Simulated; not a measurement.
# GeF2 (model cell, started as fluorite): a soft mode frozen in

Wanted: the energy along a soft mode of GeF2 (model cell, started as fluorite) and the structure at the end.

Calculated with an electronic-structure code; DFT PBEsol, scalar-relativistic, plane waves, PAW.

The structure was built from a prototype and need not be the compound's stable phase.

**1. Starting point**

It takes space group Fm-3m (No. 225, cubic). Conventional cell: a = 5.453 Å, b = 5.453 Å, c = 5.453 Å, α = 90.00°, β = 90.00°, γ = 90.00°. Nearest to Ge lie 8 F at 2.36 Å. F has 4 Ge at 2.36 Å nearest. Farther neighbours and most contacts between anions are not listed.

**2. Phonons on a q mesh**

The cell comes from relaxations at this level that are not shown. Stability and thermal properties need the whole zone. Linear response on a 4×4×4 q mesh gives force constants as far as a supercell of that size would, and the tensors from the zone-centre run are typed in so that the long-range dipole term is interpolated apart.

Contents of input.yaml:

```yaml
crystal:
  lattice:
    - [0.0, 2.7266772251, 2.7266772251]
    - [2.7266772251, 0.0, 2.7266772251]
    - [2.7266772251, 2.7266772251, 0.0]
  atoms:
    - { symbol: Ge, position: [0.0, 0.0, 0.0] }
    - { symbol: F, position: [0.25, 0.25, 0.25] }
    - { symbol: F, position: [0.75, 0.75, 0.75] }
kpoints:
  mp_grid: { grid: [8, 8, 8] }
hamiltonian:
  xc: pbesol
scf:
  occupations: { method: fixed }
output:
  eigenvalues: true
phonons:
  method: dfpt
  qmesh: [4, 4, 4]
  temperatures: { t_max: 1000, t_step: 50 }
  qpath:
    path:
      - [[0.0, 0.0, 0.0], [0.5, 0.0, 0.5], [0.625, 0.25, 0.625]]
      - [[0.375, 0.375, 0.75], [0.0, 0.0, 0.0], [0.5, 0.5, 0.5], [0.5, 0.25, 0.75], [0.5, 0.0, 0.5]]
    npoints: 10
  non_analytic_term:
    high_frequency_dielectric_tensor: [[3.8954, 0.0, 0.0], [0.0, 3.8954, 0.0], [0.0, 0.0, 3.8954]]
    born_effective_charges:
      - { species: Ge, tensor: [[3.5123, 0.0, 0.0], [0.0, 3.5123, 0.0], [0.0, 0.0, 3.5123]] }
      - { species: F, tensor: [[-1.7561, 0.0, 0.0], [0.0, -1.7561, 0.0], [0.0, 0.0, -1.7561]] }
      - { species: F, tensor: [[-1.7561, 0.0, 0.0], [0.0, -1.7561, 0.0], [0.0, 0.0, -1.7561]] }
    source: "zone-centre run at this cell"
```

Started as:

```bash
$ dft run input.yaml --threads 4 --pin off --max-ram 7168MiB --backend cpu --events-out ev --progress --plain --runs-dir out
```

Numbers of over 12 decimals in the logs are rounded to 6 here.

Log:

```text
Warning: phonons: the dynamical matrix that this run interpolates holds no multipole term above the dipole-dipole one, and a site of this crystal is no centre of inversion, so its interpolated transverse optical and acoustic branches and sound speeds can stay off near Gamma, and the density of states and the thermodynamics with them. What a run solves at a wave vector of phonons.qpoints, Gamma apart, where the deck admits one, is free of this, and under fd what a larger phonons.supercell samples
Engine: dft, aarch64-unknown-linux-gnu
Pseudopotentials: kind: paw
Pseudopotential: Ge, paw, valence charge 14, recommended cutoff 420 eV (normal), Ge.paw
Pseudopotential: F, paw, valence charge 7, recommended cutoff 420 eV (normal), F.paw
Functional definition: PBEsol
  exchange = pbesol_x
  correlation = pbesol_c
Crystal: 3 atoms, lattice volume = 40.544 Å³
Basis set: ecut = 420 eV, 821 PW (Γ), exchange–correlation on 54×54×54 points (8 copies of the dense FFT grid, shifted against one another)
Bands: 18, of which v1, the nominal top of the filled ones, is band 14 counted from 1 (13 counted from 0)
Symmetry: 48 space group operations
k-points: 29 of 512
Non-local potential: Ge, projectors of the file, l = 0: 2, l = 1: 2, l = 2: 3, l = 3: 1
Non-local potential: F, projectors of the file, l = 0: 2, l = 1: 2, l = 2: 1
PAW form: soft (Blöchl's): semilocal exchange-correlation on the pseudo side does not see the compensation charge
PAW frozen core: Ge, regenerated for the run's functional, and the local potential with it (the file was generated under x = pbe(κ = 0.804, μ = 0.219515), c = pbe(β = 0.066725))
PAW frozen core: F, regenerated for the run's functional, and the local potential with it (the file was generated under x = pbe(κ = 0.804, μ = 0.219515), c = pbe(β = 0.066725))
PAW one-centre angular grid: Ge, 590 points (default); XC on 64 Gauss nodes
PAW one-centre angular grid: F, 110 points (default); XC on 64 Gauss nodes
Initial density: superposition of atomic densities (neutral atoms: chi_scale 0, normalization atom), corrected by the library's trained network
Initial wavefunctions: pseudopotential atomic-orbital guess
Functional: x = pbesol(κ = 0.804, μ = 0.123457), c = pbesol(β = 0.046)
SCF iter   1: F=—  HF=-5854.497155 eV  |F-HF|=—  |Δ(HF+E_count)|=         —  Δρ=1.39e-2  dr2=4.97e-2  ethr=1.77e-3  ⟨swp⟩=3.9  Hψ=2104  notcnv=0  defer=38
preconditioner: auto → none  [insulator: Δε(μ)=3.585 eV  Ē_g=20.188 eV  n_scr=14 (ndim 8)  ℏωp=30.9 eV  f_vac=0.119  ε∞_Penn≈3.3]
SCF iter   2: F=—  HF=-5854.489183 eV  |F-HF|=—  |Δ(HF+E_count)|=   7.97e-3  Δρ=8.49e-3  dr2=1.94e-2  ethr=1.77e-4  ⟨swp⟩=2.0  Hψ=1087  notcnv=0  defer=44
SCF iter   3: F=—  HF=-5854.483689 eV  |F-HF|=—  |Δ(HF+E_count)|=   5.49e-3  Δρ=6.55e-4  dr2=1.24e-4  ethr=6.92e-5  ⟨swp⟩=2.0  Hψ=776  notcnv=0  defer=48
SCF iter   4: F=—  HF=-5854.483762 eV  |F-HF|=—  |Δ(HF+E_count)|=   7.30e-5  Δρ=2.03e-4  dr2=8.52e-6  ethr=4.42e-7  ⟨swp⟩=2.0  Hψ=743  notcnv=0  defer=46
SCF iter   5: F=—  HF=-5854.483775 eV  |F-HF|=—  |Δ(HF+E_count)|=   1.36e-5  Δρ=3.09e-5  dr2=1.71e-7  ethr=3.04e-8  ⟨swp⟩=2.1  Hψ=740  notcnv=0  defer=7
SCF iter   6: F=—  HF=-5854.483777 eV  |F-HF|=—  |Δ(HF+E_count)|=   1.71e-6  Δρ=6.98e-6  dr2=1.19e-8  ethr=6.10e-10  ⟨swp⟩=2.0  Hψ=925  notcnv=0
SCF iter   7: F=—  HF=-5854.483777 eV  |F-HF|=—  |Δ(HF+E_count)|=   8.78e-9  Δρ=1.21e-6  dr2=2.48e-10  ethr=4.24e-11  ⟨swp⟩=2.0  Hψ=922  notcnv=0
SCF iter   8: F=-5854.483777 eV  HF=-5854.483777 eV  |F-HF|=1.82e-12  |Δ(HF+E_count)|=  1.82e-12  Δρ=1.00e-7  dr2=1.90e-12  ethr=1.00e-12  ⟨swp⟩=5.7  Hψ=2992  notcnv=0
SCF 1 converged in 8 iterations: F = -5854.483777 eV  dr2 = 1.90e-12
  greatest PAW one-centre occupation: 0.999 electrons in one spin orbital (limit 2), on the Ge atom at site 0 (counted from 0), in its partial waves of l = 2
NSCF: frozen V_eff on 29 k-points
NSCF: frozen V_eff on 59 k-points
DFPT response loops at q = (0, 0, 0) (fractional): preconditioner auto → none (the input reference at scf.mixing.eps_inf says where Resta's filter doesn't serve); β = 0.50; Broyden in place of MSR1
NSCF: frozen V_eff on 576 k-points
DFPT response loops at q = (0, 0, 0.25) (fractional): mixed as the last ones told, above
NSCF: frozen V_eff on 300 k-points
DFPT response loops at q = (0, 0, -0.5) (fractional): preconditioner auto → Resta (q_TF=auto, 2.565 Å⁻¹)  ε∞=4.0 (no band partly filled); β = 1.00, the filter's whole step (`scf.mixing.beta` (0.50) is not read by the response loops at its default; to damp them type it under 1.00, their step now; it binds the ground state too); Broyden in place of MSR1
NSCF: frozen V_eff on 328 k-points
DFPT response loops at q = (0, 0.25, 0.25) (fractional): preconditioner auto → none (the input reference at scf.mixing.eps_inf says where Resta's filter doesn't serve); β = 0.50; Broyden in place of MSR1
NSCF: frozen V_eff on 1024 k-points
DFPT response loops at q = (0, 0.25, -0.5) (fractional): mixed as the last ones told, above
NSCF: frozen V_eff on 576 k-points
DFPT response loops at q = (0, 0.25, -0.25) (fractional): mixed as the last ones told, above
NSCF: frozen V_eff on 190 k-points
DFPT response loops at q = (0, -0.5, -0.5) (fractional): preconditioner auto → Resta (q_TF=auto, 2.565 Å⁻¹)  ε∞=4.0 (no band partly filled); β = 1.00, the filter's whole step (`scf.mixing.beta` (0.50) is not read by the response loops at its default; to damp them type it under 1.00, their step now; it binds the ground state too); Broyden in place of MSR1
NSCF: frozen V_eff on 328 k-points
DFPT response loops at q = (0.25, -0.5, -0.25) (fractional): preconditioner auto → none (the input reference at scf.mixing.eps_inf says where Resta's filter doesn't serve); β = 0.50; Broyden in place of MSR1
SCF converged after 8 iterations
Free energy (F): -5854.483777 eV
Harris-Foulkes:  -5854.483777 eV  (|F-HF|=1.82e-12)
Internal energy: -5854.483777 eV  (E = F + TS)
E sigma→0 (E₀):  -5854.483777 eV
Fermi energy:    4.910903 eV
--- Per-component energies (eV) ---
  E_band       = -231.035448
  E_kinetic    = 518.846992
  E_local      = -3404.047316  (includes V_loc(G=0)·N_el)
  E_nonlocal   = 559.353327
  E_hartree    = 1393.707958
  E_xc         = -231.304145
  E_vxc        = -265.966512  (∫ρ·V_xc dr)
  E_paw        = -2356.379707  (= ΣΔE_a)
  E_vpaw       = -426.641552  (= ΣTr[D̂ρ^β])
  E_aug_tail   = 0.003664  (compensation charges beyond the density's cutoff)
  E_ewald      = -2335.667371
  E_core_change = 1.002821  (= ΣΔE_core)
  E_smearing   = -0.000000  (= −TS)
  E_closure    = 0.000000  (closes the sum)
  Σ components = -5854.483777   (vs F -5854.483777, Δ=0.00e0)
--- Band table (eV; the first three rows and the last of 29) ---
  k-point 0: bands = [... 10 lower, 1.1081, 2.1895, 2.1895, 2.1895, 10.3325, 10.3325, 10.3325, 16.0928]
  k-point 1: bands = [... 10 lower, 1.1041, 2.1215, 2.1215, 2.8652, 10.0713, 10.4917, 10.4917, 16.7800]
  k-point 2: bands = [... 10 lower, 1.1060, 1.9483, 1.9483, 3.8885, 9.7442, 10.8869, 10.8869, 17.8994]
  k-point 28: bands = [... 10 lower, 1.1266, 2.7500, 2.7744, 4.8833, 10.3942, 10.3942, 12.0363, 14.3374]
--- Phonons (Γ-DFPT): 2 representative perturbations + reference (Σ response iterations 7) ---
  ASR residual: 2.097e-5 → 0.000e0 eV/Å²; symmetrization residual: 1.530e-7 eV/Å²
  ASR residual per site (eV/Å²): 2.10e-5 6.13e-6 6.13e-6
  Γ frequencies (cm⁻¹): -112.55 -112.55 -112.55 0.00 0.00 0.00 260.59 260.59 260.59
--- Phonons (arbitrary-q DFPT): 8 irreducible q on the 4×4×4 mesh ---
  q = [0.0000, 0.0000, 0.0000] (star 1, of the zone-centre solve; hermiticity 1.15e-7, symmetrization 1.52e-12): -112.55 -112.55 -112.55 -0.00 0.00 0.00 260.59 260.59 260.59
  q = [0.0000, 0.0000, 0.2500] (star 8, 2 solved perturbations on 288 of 512 k-point pairs; hermiticity 7.99e-7, symmetrization 1.26e-12): -115.38 -115.38 74.21 74.21 115.44 216.18 240.91 240.91 353.15
  q = [0.0000, 0.0000, -0.5000] (star 4, 2 solved perturbations on 150 of 512 k-point pairs; hermiticity 1.26e-6, symmetrization 1.21e-12): -124.53 -124.53 47.78 116.82 116.82 216.24 216.24 237.34 312.20
  q = [0.0000, 0.2500, 0.2500] (star 6, 4 solved perturbations in 528 linear systems a pass and spin channel, the states on 164 of 512 k-point pairs; hermiticity 1.22e-6, symmetrization 4.42e-13): -130.44 -130.44 56.51 56.51 160.22 193.30 229.41 229.41 370.36
  q = [0.0000, 0.2500, -0.5000] (star 24, 4 solved perturbations in 1600 linear systems a pass and spin channel, the states on 512 of 512 k-point pairs; hermiticity 8.37e-7, symmetrization 1.21e-13): -126.83 -111.73 62.59 112.44 127.13 182.58 193.56 217.66 346.27
  q = [0.0000, 0.2500, -0.2500] (star 12, 4 solved perturbations in 904 linear systems a pass and spin channel, the states on 288 of 512 k-point pairs; hermiticity 9.26e-7, symmetrization 7.38e-13): -131.90 -113.30 86.35 130.66 138.57 175.22 202.61 226.89 341.94
  q = [0.0000, -0.5000, -0.5000] (star 3, 4 solved perturbations in 308 linear systems a pass and spin channel, the states on 95 of 512 k-point pairs; hermiticity 1.65e-6, symmetrization 5.97e-13): -126.88 -126.88 24.58 91.49 91.49 176.16 176.16 230.02 359.49
  q = [0.2500, -0.5000, -0.2500] (star 6, 4 solved perturbations in 502 linear systems a pass and spin channel, the states on 164 of 512 k-point pairs; hermiticity 2.03e-6, symmetrization 7.65e-13): -118.54 66.61 69.57 72.25 72.25 185.08 185.08 193.52 348.90
  sum rule: each row above includes the acoustic sum rule's correction from the zone centre's row sums; it moved no ω² by more than (0.30 cm⁻¹)²
  mesh force constants: q→R imaginary residual 6.62e-18; ASR residual 2.097e-5 → 0.000e0 eV/Å²; symmetrization residual 3.553e-15 eV/Å²
  interpolated dispersion: 63 rows × 9 modes
  density of states and harmonic sums: on the 20×20×20 q-mesh, interpolated from the force constants of a 4×4×4 supercell (with the dipole–dipole term of supplied tensors)
  largest difference from the sums on the solved wave vectors: F 9.20e-3 eV, S 1.24e-5 and C_V 4.29e-6 eV/K
  zero-point energy: 0.077845 eV/cell   skipped modes (ω ≤ 0): 517, of them read as no rigid motion or as one in doubt: 514 (2.005e0 modes/cell left out, lowest -143.42 cm⁻¹)   left out of the sums: 2.23e-1 of the cell's modes: C_V's classical limit lies that fraction below 3 k_B per atom; for a crystal, a wire or a layer, F and S can be off by more, and a phonons.interpolated_qmesh denser along its periods is the remedy for the sampling
```

The job ended after 1.8 min (4 threads of Arm Neoverse V1, shared host; peak memory 1.2 GiB).

Numbers from this step:

| Quantity | Value |
| --- | --- |
| gap on the k-mesh | 3.707 eV |
| volume per atom | 13.51 Å³ |
| sum-rule residual before enforcement | 2.10e-5 eV/Å² |
| lowest frequency on the path | -143.4 cm⁻¹ |
| point group | m-3m |
| highest frequency on the path or at a solved wavevector | 376 cm⁻¹ |
| highest optical mode at the zone centre (no LO-TO term) | 260.6 cm⁻¹ |
| lowest optical zone-centre mode | -112.5 cm⁻¹ |
| lowest mode on the q mesh (acoustic modes at Γ apart) | -131.9 cm⁻¹ |

Frequencies (cm⁻¹) solved at each irreducible wavevector; negative means imaginary. Frequencies by wavevector, by row:

```
q in reciprocal lattice units  star  mode 1  mode 2  mode 3  mode 4  mode 5  mode 6  mode 7  mode 8  mode 9
                        0 0 0     1  -112.5  -112.5  -112.5       0       0       0   260.6   260.6   260.6
                     0 0 0.25     8  -115.4  -115.4    74.2    74.2   115.4   216.2   240.9   240.9   353.1
                     0 0 -0.5     4  -124.5  -124.5    47.8   116.8   116.8   216.2   216.2   237.3   312.2
                  0 0.25 0.25     6  -130.4  -130.4    56.5    56.5   160.2   193.3   229.4   229.4   370.4
                  0 0.25 -0.5    24  -126.8  -111.7    62.6   112.4   127.1   182.6   193.6   217.7   346.3
                 0 0.25 -0.25    12  -131.9  -113.3    86.3   130.7   138.6   175.2   202.6   226.9   341.9
                  0 -0.5 -0.5     3  -126.9  -126.9    24.6    91.5    91.5   176.2   176.2     230   359.5
              0.25 -0.5 -0.25     6  -118.5    66.6    69.6    72.2    72.2   185.1   185.1   193.5   348.9
```

Interpolated from a 4×4×4 q mesh, with the LO-TO term (at Γ the limit along the path; where Γ stands inside the path, tables give the limit on arrival). Phonon branches along the path, in cm⁻¹:

```
    point  branch 1  branch 2  branch 3  branch 4  branch 5  branch 6  branch 7  branch 8  branch 9
        Γ      -113      -113         0         0         0       261       261       261       376
  halfway      -130      -130        56        56       160       193       229       229       370
        X      -127      -127        25        92        92       176       176       230       360
  halfway      -124      -109        37        73       107       172       184       222       357
        U      -120       -68       -41        70       140       160       198       202       352
jump to K      -120       -68       -41        70       140       160       198       202       352
  halfway      -114      -105        69       107       139       192       224       237       345
        Γ      -113      -113         0         0         0       261       261       261       376
  halfway      -115      -115        74        74       115       216       241       241       353
        L      -124      -124        48       117       117       216       216       237       312
  halfway      -117      -115        44       130       131       184       188       222       338
        W      -118        67        70        72        72       185       185       194       349
  halfway      -122       -93        45        84        96       176       184       214       354
        X      -127      -127        25        92        92       176       176       230       360
```

The phonon branches as a text plot (rows in cm⁻¹):

```
    365 |****************         **********                  ***
    344 |                *********          ***       ********
    322 |                                      *******
    300 |
    279 |
    257 |***                      *********
    235 |   ****    ***        *****      ************         **
    214 |    ** ****   *** *******          ********* ***    **
    192 |      ******  ***** ** *                   **** ******
    170 |      **    ***********                       **   *****
    149 |                 ***  **
    127 |    **  *      **   *** *           *   ********
    105 |   *          *    *   * **       ** ***        *   **
     84 |        *******   ***** *        * ** *         * ******
     62 |  *   **       ***     *****    * *    *        ****
     41 | * ***     *  *          ****    *      ********    **
     19 | **         ** *           **  **                     **
     -3 |*                            **
    -24 |                                                *
    -46 |                **                                 *
    -68 |                **                                  *
    -89 |               *                               *
   -111 |******        * ********************      *************
   -133 |      **********   ****             *******          ***
         Γ           X  U|K            Γ         L        W     X
```

Symmetry leaves 8 wavevectors to solve. The lowest mode among them, the acoustic zeros apart, lies at q = (0, 0.25, -0.25) and is imaginary, 131.9i cm⁻¹, so the energy falls along it. Between them the interpolated path dips to 143i cm⁻¹.

**3. The mode frozen in, largest atomic shift 0 Å**

The mode followed lies at q = (0, 0.25, -0.25) with frequency 131.9i cm⁻¹, the softest among the wavevectors solved. At small amplitude the distorted cell has space group no. 62 by a symmetry search on the positions. The undistorted cell that holds it gives the zero of energy on the same k mesh.

System of this step: GeF2 (model cell, started as fluorite). The structure is cubic, space group Fm-3m (No. 225). The conventional cell has a = 5.453 Å, b = 5.453 Å, c = 5.453 Å, α = 90.00°, β = 90.00°, γ = 90.00°. Nearest to Ge lie 8 F at 2.36 Å. Nearest to F lie 4 Ge at 2.36 Å. Farther neighbours and most contacts between anions are not listed.

Contents of input.yaml:

```yaml
crystal:
  lattice:
    - [0.0, 2.7266772251, 2.7266772251]
    - [-5.4533544502, 0.0, 0.0]
    - [0.0, -5.4533544502, 5.4533544502]
  atoms:
    - { symbol: Ge, position: [0.0, 1.0, 1.0] }
    - { symbol: Ge, position: [0.0, 0.0, 0.5] }
    - { symbol: Ge, position: [0.5, 0.5, 0.25] }
    - { symbol: Ge, position: [0.5, 0.5, 0.75] }
    - { symbol: F, position: [0.5, 0.75, 0.0] }
    - { symbol: F, position: [0.5, 0.75, 0.5] }
    - { symbol: F, position: [0.0, 0.25, 0.25] }
    - { symbol: F, position: [0.0, 0.25, 0.75] }
    - { symbol: F, position: [0.5, 0.25, 0.0] }
    - { symbol: F, position: [0.5, 0.25, 0.5] }
    - { symbol: F, position: [0.0, 0.75, 0.25] }
    - { symbol: F, position: [0.0, 0.75, 0.75] }
kpoints:
  mp_grid: { grid: [6, 4, 4] }
hamiltonian:
  xc: pbesol
scf:
  occupations: { method: gaussian, width: 0.02 }
output:
  forces: true
  stress: true
  eigenvalues: true
```

Log:

```text
[...]
Crystal: 12 atoms, lattice volume = 162.178 Å³
Basis set: ecut = 420 eV, 3195 PW (Γ), exchange–correlation on 54×80×108 points (8 copies of the dense FFT grid, shifted against one another)
Bands: 68, of which v1, the nominal top of the filled ones, is band 56 counted from 1 (55 counted from 0)
Symmetry: 32 space group operations
[...]
k-points: 36 of 96
[...]
k-point 0: bands = [... 52 lower, 2.8624, 4.5724, 4.6505, 4.6505, 8.6179, 9.9433, 9.9433, 10.3325, ... 5 higher]
  k-point 1: bands = [... 52 lower, 2.8471, 4.1566, 4.6620, 4.8659, 8.9154, 9.6800, 10.1239, 10.4184, ... 5 higher]
  k-point 2: bands = [... 52 lower, 3.4406, 3.4406, 4.8264, 4.8264, 9.6334, 9.6334, 9.7822, 9.7822, ... 5 higher]
  k-point 35: bands = [... 52 lower, 4.8859, 4.8859, 4.8859, 4.8859, 10.0605, 10.0605, 10.0605, 10.0605, ... 5 higher]
[key lines of the parts left out:]
SCF converged after 7 iterations
Free energy (F): -23417.935198 eV
Fermi energy:    6.764412 eV
P = ⅓ Tr σ = 0.0004 GPa (0.004 kbar)
```

Run time: 6.7 s. Hardware: 4 threads; peak memory 0.69 GiB; 25 s of CPU time.

Numbers from this step:

- pressure: 4.32e-4 GPa
- energy from the undistorted cell: 0 meV/atom

At this level the gap is 3.71 eV on the k-mesh of the self-consistent run, which can miss the band edges.

(Continued in part 2 of 3.)

[Logs are printed without paths, hosts, clocks, repeated set-up lines and the standing remarks that a program may print on its own settings, such as how far it seeks lower states.]

[Hosts, paths, dates, database ids (printed as entryN), source tags and the programs' standing remarks are cut or masked in the printed files.]
